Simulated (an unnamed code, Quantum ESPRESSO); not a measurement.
# STM maps of 2H-TaSeTe, 1 layer, part 5 of 6

What would a tunnelling microscope show on 2H-TaSeTe, 1 layer at either bias?

Quantum ESPRESSO 7.5; plane-wave DFT, PBE, GBRV ultrasoft pseudopotentials; geometry and cross-check by the unnamed code with PAW datasets.

So far. Step 2 (Relaxation with the unnamed code): The relaxation lowers the energy by 87 meV an atom. Step 4 (Electrostatic potential): The vacuum slopes by 14 meV/Å, alike on both sides: the field of the images of an uncorrected polar slab, so these levels are no clean work functions.

## (10) The same in the unnamed code

A second code with its own PAW datasets, on the same atoms.

Level of this step: plane-wave DFT, PBE, unnamed-code PAW (unnamed code).

input.yaml reads:

```yaml
crystal:
  lattice:
    - [3.72226, 0.0, 0.0]
    - [-1.86113, 3.2235717195, 0.0]
    - [0.0, 0.0, 19.7074418514]
  atoms:
    - { symbol: Te, position: [0.3333333333, 0.6666666667, 0.4130530504] }
    - { symbol: Ta, position: [0.0, 0.0, 0.5079797934], spin: 1.0 }
    - { symbol: Se, position: [0.3333333333, 0.6666666667, 0.5859637433] }
magnetization:
  spin_polarized: true
kpoints:
  mp_grid: { grid: [18, 18, 1] }
hamiltonian:
  xc: pbe
scf:
  occupations: { method: fermi_dirac, width: 0.05 }
  convergence: { dr2_threshold: 1.0e-08 }
output:
  band_densities:
    - { e_range: [-1.0, 0.0] }
    - { e_range: [0.0, 1.0] }
    - { e_range: [-0.3, 0.0] }
    - { e_range: [0.0, 2.2] }
  write_potential: true
  write_density: true
  volumetric_format: npy
```

Started as:

```bash
dft run input.yaml --threads 4 --pin off --max-ram 8192MiB --backend cpu --events-out ev --progress --plain --runs-dir out
```

Numbers of over 12 decimals in the logs are rounded to 6 here.

The program printed:

```text
[...]
Crystal: 3 atoms, lattice volume = 236.469 Å³
Basis set: ecut = 420 eV, 4673 PW (Γ)
Bands: 28, of which v1, the nominal top of the filled ones, is band 23 counted from 1 (22 counted from 0)
Symmetry: 6 space group operations
[...]
k-points: 37 of 324 (time reversal used)
[...]
Starting moments: Σ|m| = 1 μB on 1 of 3 sites
[...]
SCF iter  14: F=-22382.872581 eV  HF=-22382.872581 eV  |F-HF|=5.82e-11  |Δ(HF+E_count)|=  3.64e-10  Δρ=1.45e-7 (↑9.93e-8 ↓1.45e-7)  dr2=1.44e-10  dr2_m=1.32e-11  M=0.272 μB ∫|m|=0.286 μB  ethr=3.29e-12  ⟨swp⟩=5.9  Hψ=7666  notcnv=0
SCF 1 converged in 14 iterations: F = -22382.872581 eV  dr2 = 1.44e-10
[...]
NSCF: frozen V_eff on 2 k-points
SCF converged after 14 iterations
Magnetization: 0.2722 μB (22.6361 up, 22.3639 down)
Absolute magnetization: 0.2864 μB (∫|ρ↑−ρ↓|, with the PAW one-centre terms)
[...]
Per-site moments (μB) at R_I (Å): [(0.000869173, 1.175311), (0.140620, 1.089840), (0.00914683, 1.089840)]
Free energy (F): -22382.872581 eV
[...]
Internal energy: -22382.848729 eV  (E = F + TS)
E sigma→0 (E₀):  -22382.860655 eV
Entropy (-TS):   -0.023852 eV (-7.951 meV/atom)
Fermi energy:    0.025517 eV
[...]
--- Band table (eV; the first three rows and the last of 74) ---
  k-point 0 ↑: bands = [... 19 lower, -1.3843, -0.7611, -0.7611, 0.7818, 2.7325, 2.7325, 3.0582, 3.0582, ... 1 higher]
  k-point 1 ↑: bands = [... 19 lower, -1.4067, -0.8077, -0.8071, 0.7387, 2.6500, 2.7891, 2.8901, 3.0194, ... 1 higher]
  k-point 2 ↑: bands = [... 19 lower, -1.5547, -0.9213, -0.8935, 0.6000, 2.4772, 2.6747, 2.8014, 3.0564, ... 1 higher]
  k-point 36 ↓: bands = [... 19 lower, -3.1731, -2.6307, -1.3196, 0.5309, 1.4847, 3.2072, 3.4167, 4.3334, ... 1 higher]
--- Band densities, each state counted as filled ---
  window                                       electrons  max residual (eV)  cut levels
  e_range: [-1, 0]                   0.913580 + 0.691358             3.6e-6           0
  e_range: [0, 1]                    0.379630 + 0.694444             4.6e-4           0
  e_range: [-0.3, 0]                 0.481481 + 0.305556             2.6e-6           0
  e_range: [0, 2.2]                  1.320988 + 1.108025             4.6e-4           0
```

Elapsed: 24 s, on 4 threads of Arm Neoverse V1, shared host; peak memory 0.9 GiB.

This step gave:

```
free energy                                                                     : -22382.8726 eV
energy at zero smearing                                                         : -22382.8607 eV
smearing term TS                                                                : 0.02385 eV
Fermi energy                                                                    : 0.02552 eV
magnetization                                                                   : 0.2722 μB
absolute magnetization                                                          : 0.2864 μB
site moments                                                                    : 8.69e-4, 0.1406, 0.009147 μB
corrugation, -1 to 0 eV, current set at 2.5 Å                                   : 0.8049 Å
corrugation, -1 to 0 eV, current set at 3.5 Å                                   : 0.4685 Å
decay constant κ of the states from -1 to 0 eV (the density falls as exp(−2κz)) : 1.334 Å⁻¹
apparent barrier height (κ/0.512)², -1 to 0 eV                                  : 6.784 eV
corrugation, 0 to 1 eV, current set at 2.5 Å                                    : 1.001 Å
corrugation, 0 to 1 eV, current set at 3.5 Å                                    : 0.3121 Å
decay constant κ of the states from 0 to 1 eV (the density falls as exp(−2κz))  : 1.096 Å⁻¹
```

Tip height over the top atom over a1 and a2. Window -1 to 0 eV about the Fermi level; constant current, set by the mean density at 2.5 Å.

Ten even steps from '_' (2.00 Å) to '@' (2.80 Å):
```
____..::--==++****##############****++==--::..____
__..::--==++****####%%%%%%%%####****++==--::..____
..::--==++**####%%%%%%%%%%%%%%####**++==--::..____
::--==++**####%%%%@@@@@@@@%%%%####**++==--::......
--==++**####%%%%@@@@@@@@@@%%%%####**++==--::....::
==++**####%%@@@@@@@@@@@@@@@@%%####**++==--::::::--
++****##%%%%@@@@@@@@@@@@@@%%%%##****++----::::----
++**##%%%%@@@@@@@@@@@@@@@@%%%%##**++==--::::::--==
**####%%@@@@@@@@@@@@@@@@@@%%####**++==--::::--==++
**##%%%%@@@@@@@@@@@@@@@@%%%%##**++==----::----==++
**##%%%%@@@@@@@@@@@@@@%%%%##****++==--::::--==++**
####%%%%@@@@@@@@@@@@%%%%####**++==----::----==++**
####%%%%%%%%@@%%%%%%%%####**++==----::::----==++**
**####%%%%%%%%%%%%####****++==----::::::----==++**
**##################****++==----::::::::----==++**
******########******++++==----::::::::::----==++++
++**************++++====----::::::::::::----====++
++++++++++++++++====------::::::::::::::------====
==============--------::::::::::::::::::::--------
----------------::::::::--------------::::::::----
::::::::::::::::::::--------------------::::::::::
............::::::----==============----::::::....
________....::----====++++++++++++====----::....__
________..::----==++++**********++++==----::..____
______..::--==++++******####******++++==--::..____
```
Columns: a1 from 0 to 0.96; rows upwards: a2 from 0 to 0.96.

Tip height over the top atom over a1 and a2. Window -1 to 0 eV about the Fermi level; constant current, set by the mean density at 3.5 Å.

Ten even steps from '0' (3.22 Å) to '9' (3.69 Å):
```
0012345567777777655432100
0123456677888877665432100
1234566788888887665432111
2345667888998887665432111
3456678899999887665432222
4566788999999887665432223
4567889999999887654433334
5678899999999887654433344
6778899999998877654433445
6788999999998876554444455
6788999999988766544444456
7788899998887765544444556
7788888888877655444444556
6778888887766555444445556
6777777777665554444445556
6666666666555444444444555
5566666555544444444444455
4555555444444444444444444
4444444444444444444444444
3333333333444444444443333
2222222333444455444433322
1111122334445555544433221
0001122344555555554432211
0001123445566666554432110
0001234456667766654432100
```
Columns: a1 from 0 to 0.96; rows upwards: a2 from 0 to 0.96.

Site moment by atom:

```csv
atom,site moment (μB)
Te1,0.001
Ta2,0.141
Se3,0.009
```

## (11) SCF with pw.x, with K_POINTS = [16, 16, 1], mixing_beta = 0.1 and electron_maxstep = 80

How much does a setting matter? One run is repeated with a change.

Level of this step: plane-wave DFT, PBE, GBRV ultrasoft pseudopotentials (Quantum ESPRESSO 7.5).

scf.w0.in reads:

```
&control
  prefix = 'scf.w0'
  outdir = './out'
  pseudo_dir = './pseudo'
  calculation = 'scf'
  tprnfor = .true.
/
&system
  ibrav = 0
  nat = 3
  ntyp = 3
  ecutwfc = 40
  ecutrho = 200
  occupations = 'smearing'
  smearing = 'gaussian'
  degauss = 0.01
  nspin = 2
  starting_magnetization(2) = 0.17
/
&electrons
  conv_thr = 1e-07
  mixing_beta = 0.1
  electron_maxstep = 80
  mixing_mode = 'local-TF'
/
ATOMIC_SPECIES
  Te  127.6000  te_pbe_v1.uspp.F.UPF
  Ta  180.9479  ta_pbe_v1.uspp.F.UPF
  Se  78.9710  se_pbe_v1.uspp.F.UPF
CELL_PARAMETERS angstrom
  3.72226000000539 0.00000000000000 0.00000000000000
  -1.86113000000269 3.22357171949533 0.00000000000000
  0.00000000000000 0.00000000000000 19.70744185140000
ATOMIC_POSITIONS crystal
  Te  0.333333333333 0.666666666667 0.413053050356
  Ta  0.000000000000 -0.000000000000 0.507979793426
  Se  0.333333333333 0.666666666667 0.585963743318
K_POINTS automatic
  16 16 1 0 0 0
```

Started as:

```bash
OMP_NUM_THREADS=1 mpirun -n 4 pw.x -nk 4 -in scf.w0.in > scf.w0.out
```

The program printed:

```text
[banner, memory and clock lines left out]
Program PWSCF v.7.5 starts
[citation notice left out]

[...]
Message from routine setup:
[...]
bravais-lattice index     =            0
     lattice parameter (alat)  =       7.0341  a.u.
     unit-cell volume          =    1595.7722 (a.u.)^3
     number of atoms/cell      =            3
     number of atomic types    =            3
     number of electrons       =        25.00
     number of Kohn-Sham states=           17
     kinetic-energy cutoff     =      40.0000  Ry
     charge density cutoff     =     200.0000  Ry
     scf convergence threshold =      1.0E-07
     mixing beta               =       0.1000
     number of iterations used =            8  local-TF  mixing
     Exchange-correlation= SLA  PW   PBE  PBE
                           (   1   4   3   4   0   0   0)

[...]
PseudoPot. # 1 for Te read from file:
     ./pseudo/te_pbe_v1.uspp.F.UPF
     Pseudo is Ultrasoft + core correction, Zval =  6.0
     Generated by new atomic code, or converted to UPF format
     Using radial grid of  891 points,  5 beta functions with:
                l(1) =   0
                l(2) =   0
                l(3) =   1
                l(4) =   1
                l(5) =   2
     Q(r) pseudized with  6 coefficients,  rinner =    1.800   1.800   1.800
                                                       1.800   1.800

     PseudoPot. # 2 for Ta read from file:
     ./pseudo/ta_pbe_v1.uspp.F.UPF
     Pseudo is Ultrasoft + core correction, Zval = 13.0
     Generated by new atomic code, or converted to UPF format
     Using radial grid of  921 points,  7 beta functions with:
                l(1) =   0
                l(2) =   0
                l(3) =   1
                l(4) =   1
                l(5) =   2
                l(6) =   2
                l(7) =   3
     Q(r) pseudized with  6 coefficients,  rinner =    1.300   1.300   1.300
                                                       1.300   1.300   1.300
                                                       1.300

     PseudoPot. # 3 for Se read from file:
     ./pseudo/se_pbe_v1.uspp.F.UPF
     Pseudo is Ultrasoft + core correction, Zval =  6.0
     Generated by new atomic code, or converted to UPF format
     Using radial grid of  877 points,  6 beta functions with:
                l(1) =   0
                l(2) =   0
                l(3) =   1
                l(4) =   1
                l(5) =   2
                l(6) =   2
     Q(r) pseudized with  8 coefficients,  rinner =    1.300   1.300   1.300
                                                       1.300   1.300

     atomic species   valence    mass     pseudopotential
     Te                6.00   127.60000     Te( 1.00)
     Ta               13.00   180.94790     Ta( 1.00)
     Se                6.00    78.97100     Se( 1.00)

     Starting magnetic structure
     atomic species   magnetization
     Te              0.000
     Ta              0.170
     Se              0.000

      6 Sym. Ops. (no inversion) found

[...]
number of k points=    30  Gaussian smearing, width (Ry)=  0.0100
[...]
Dense  grid:    76235 G-vectors     FFT dimensions: (  32,  32, 180)

     Smooth grid:    54527 G-vectors     FFT dimensions: (  30,  30, 150)

     Generating pointlists ...
     new r_m :   0.3158 (alat units)  2.2210 (a.u.) for type    1
     new r_m :   0.2928 (alat units)  2.0595 (a.u.) for type    2
     new r_m :   0.2928 (alat units)  2.0595 (a.u.) for type    3

     Initial potential from superposition of free atoms

     starting charge      24.9986, renormalised to      25.0000

     negative rho (up, down):  5.550E-02 3.928E-02
     Starting wfcs are   21 randomized atomic wfcs

     Self-consistent Calculation

     iteration #  1     ecut=    40.00 Ry     beta= 0.10
     Davidson diagonalization with overlap
     ethr =  1.00E-02,  avg # of iterations =  2.0

     Threshold (ethr) on eigenvalues was too large:
     Diagonalizing with lowered threshold

     Davidson diagonalization with overlap
     ethr =  4.05E-04,  avg # of iterations =  2.0

     negative rho (up, down):  5.474E-02 4.001E-02

     total energy              =    -212.08749514 Ry
     estimated scf accuracy    <       0.10640612 Ry

     total magnetization       =     0.76 Bohr mag/cell
     absolute magnetization    =     0.98 Bohr mag/cell

     iteration #  2     ecut=    40.00 Ry     beta= 0.10
[...]
negative rho (up, down):  4.948E-02 4.614E-02

[...]
total energy              =    -212.08911677 Ry
     estimated scf accuracy    <       0.09101200 Ry

     total magnetization       =     0.75 Bohr mag/cell
     absolute magnetization    =     0.96 Bohr mag/cell

     iteration #  3     ecut=    40.00 Ry     beta= 0.10
[...]
negative rho (up, down):  4.894E-02 4.731E-02

[...]
total energy              =    -212.09609453 Ry
     estimated scf accuracy    <       0.01568483 Ry

     total magnetization       =     0.65 Bohr mag/cell
     absolute magnetization    =     0.78 Bohr mag/cell

     iteration #  4     ecut=    40.00 Ry     beta= 0.10
[...]
negative rho (up, down):  4.925E-02 4.942E-02

[...]
total energy              =    -212.09437720 Ry
     estimated scf accuracy    <       0.01133445 Ry

     total magnetization       =     0.62 Bohr mag/cell
     absolute magnetization    =     0.73 Bohr mag/cell

     iteration #  5     ecut=    40.00 Ry     beta= 0.10
[...]
negative rho (up, down):  4.898E-02 4.979E-02

[...]
total energy              =    -212.09538236 Ry
     estimated scf accuracy    <       0.00176943 Ry

     total magnetization       =     0.55 Bohr mag/cell
     absolute magnetization    =     0.62 Bohr mag/cell

     iteration #  6     ecut=    40.00 Ry     beta= 0.10
[...]
negative rho (up, down):  4.937E-02 4.947E-02

[...]
total energy              =    -212.09515002 Ry
     estimated scf accuracy    <       0.00126800 Ry

     total magnetization       =     0.54 Bohr mag/cell
     absolute magnetization    =     0.60 Bohr mag/cell

[...]
iteration # 17     ecut=    40.00 Ry     beta= 0.10
[...]
negative rho (up, down):  4.960E-02 4.967E-02

[...]
total energy              =    -212.09554872 Ry
     estimated scf accuracy    <       0.00000022 Ry

     total magnetization       =     0.25 Bohr mag/cell
     absolute magnetization    =     0.26 Bohr mag/cell

     iteration # 18     ecut=    40.00 Ry     beta= 0.10
[...]
negative rho (up, down):  4.960E-02 4.966E-02

[...]
total energy              =    -212.09554897 Ry
     estimated scf accuracy    <       0.00000014 Ry

     total magnetization       =     0.25 Bohr mag/cell
     absolute magnetization    =     0.26 Bohr mag/cell

     iteration # 19     ecut=    40.00 Ry     beta= 0.10
[...]
negative rho (up, down):  4.960E-02 4.965E-02

[...]
total energy              =    -212.09554924 Ry
     estimated scf accuracy    <       0.00000012 Ry

     total magnetization       =     0.24 Bohr mag/cell
     absolute magnetization    =     0.26 Bohr mag/cell

     iteration # 20     ecut=    40.00 Ry     beta= 0.10
[...]
negative rho (up, down):  4.960E-02 4.966E-02

     Magnetic moment per site  (integrated on atomic sphere of radius R)
     atom   1 (R=0.316)  charge=  3.5724  magn=  0.0002
     atom   2 (R=0.293)  charge=  9.9535  magn=  0.1245
     atom   3 (R=0.293)  charge=  4.1363  magn=  0.0076

[...]
End of self-consistent calculation

 ------ SPIN UP ------------

          k = 0.0000 0.0000 0.0000 (  6729 PWs)   bands (ev):

   -69.1471 -35.5715 -35.5715 -35.5357 -14.0788 -12.1099  -5.6344  -3.0288
    -3.0288  -2.0147  -1.3896  -1.3896   0.1716   2.1128   2.1128   2.4241
     2.4241

          k = 0.0000 0.0722 0.0000 (  6757 PWs)   bands (ev):

   -69.1470 -35.5749 -35.5724 -35.5353 -14.0475 -12.0799  -5.5828  -3.1813
    -3.0116  -2.0456  -1.4508  -1.4481   0.1172   2.0091   2.1838   2.2250
     2.3771

[...]
the Fermi energy is    -0.5962 ev

!    total energy              =    -212.09554973 Ry
     estimated scf accuracy    <       0.00000003 Ry
     smearing contrib. (-TS)   =      -0.00201372 Ry
     internal energy E=F+TS    =    -212.09353601 Ry

     The total energy is F=E-TS. E is the sum of the following terms:
     one-electron contribution =    -709.81434033 Ry
     hartree contribution      =     354.72954230 Ry
     xc contribution           =     -86.28432042 Ry
     ewald contribution        =     229.27558243 Ry

     total magnetization       =     0.24 Bohr mag/cell
     absolute magnetization    =     0.25 Bohr mag/cell

     convergence has been achieved in  20 iterations

     negative rho (up, down):  4.960E-02 4.966E-02

     Forces acting on atoms (cartesian axes, Ry/au):

     atom    1 type  1   force =     0.00000000    0.00000000   -0.00131596
     atom    2 type  2   force =     0.00000000    0.00000000    0.00055325
     atom    3 type  3   force =     0.00000000   -0.00000000    0.00076271

     Total force =     0.001619     Total SCF correction =     0.000265
     SCF correction compared to forces is large: reduce conv_thr to get better values

[...]
```

Beside the run it was changed from:

```csv
quantity,this run,unchanged run,difference
free energy (eV),-2885.707,-2885.707,-2.0e-4
SCF iterations,20,14,
```

The free energy moves by -0.067 meV an atom.

(Part 5 of 6 ends here.)

[Logs are printed without paths, hosts, clocks, repeated set-up lines and the standing remarks that a program may print on its own settings, such as how far it seeks lower states.]

[Hosts, paths, dates, database ids (printed as entryN), source tags and the programs' standing remarks are cut or masked in the printed files.]

[Maps of the electrostatic potential energy from the unnamed code leave out the sawtooth potential of an applied field or a dipole correction, so their vacuum need not be flat; planar profiles and work functions include it.]
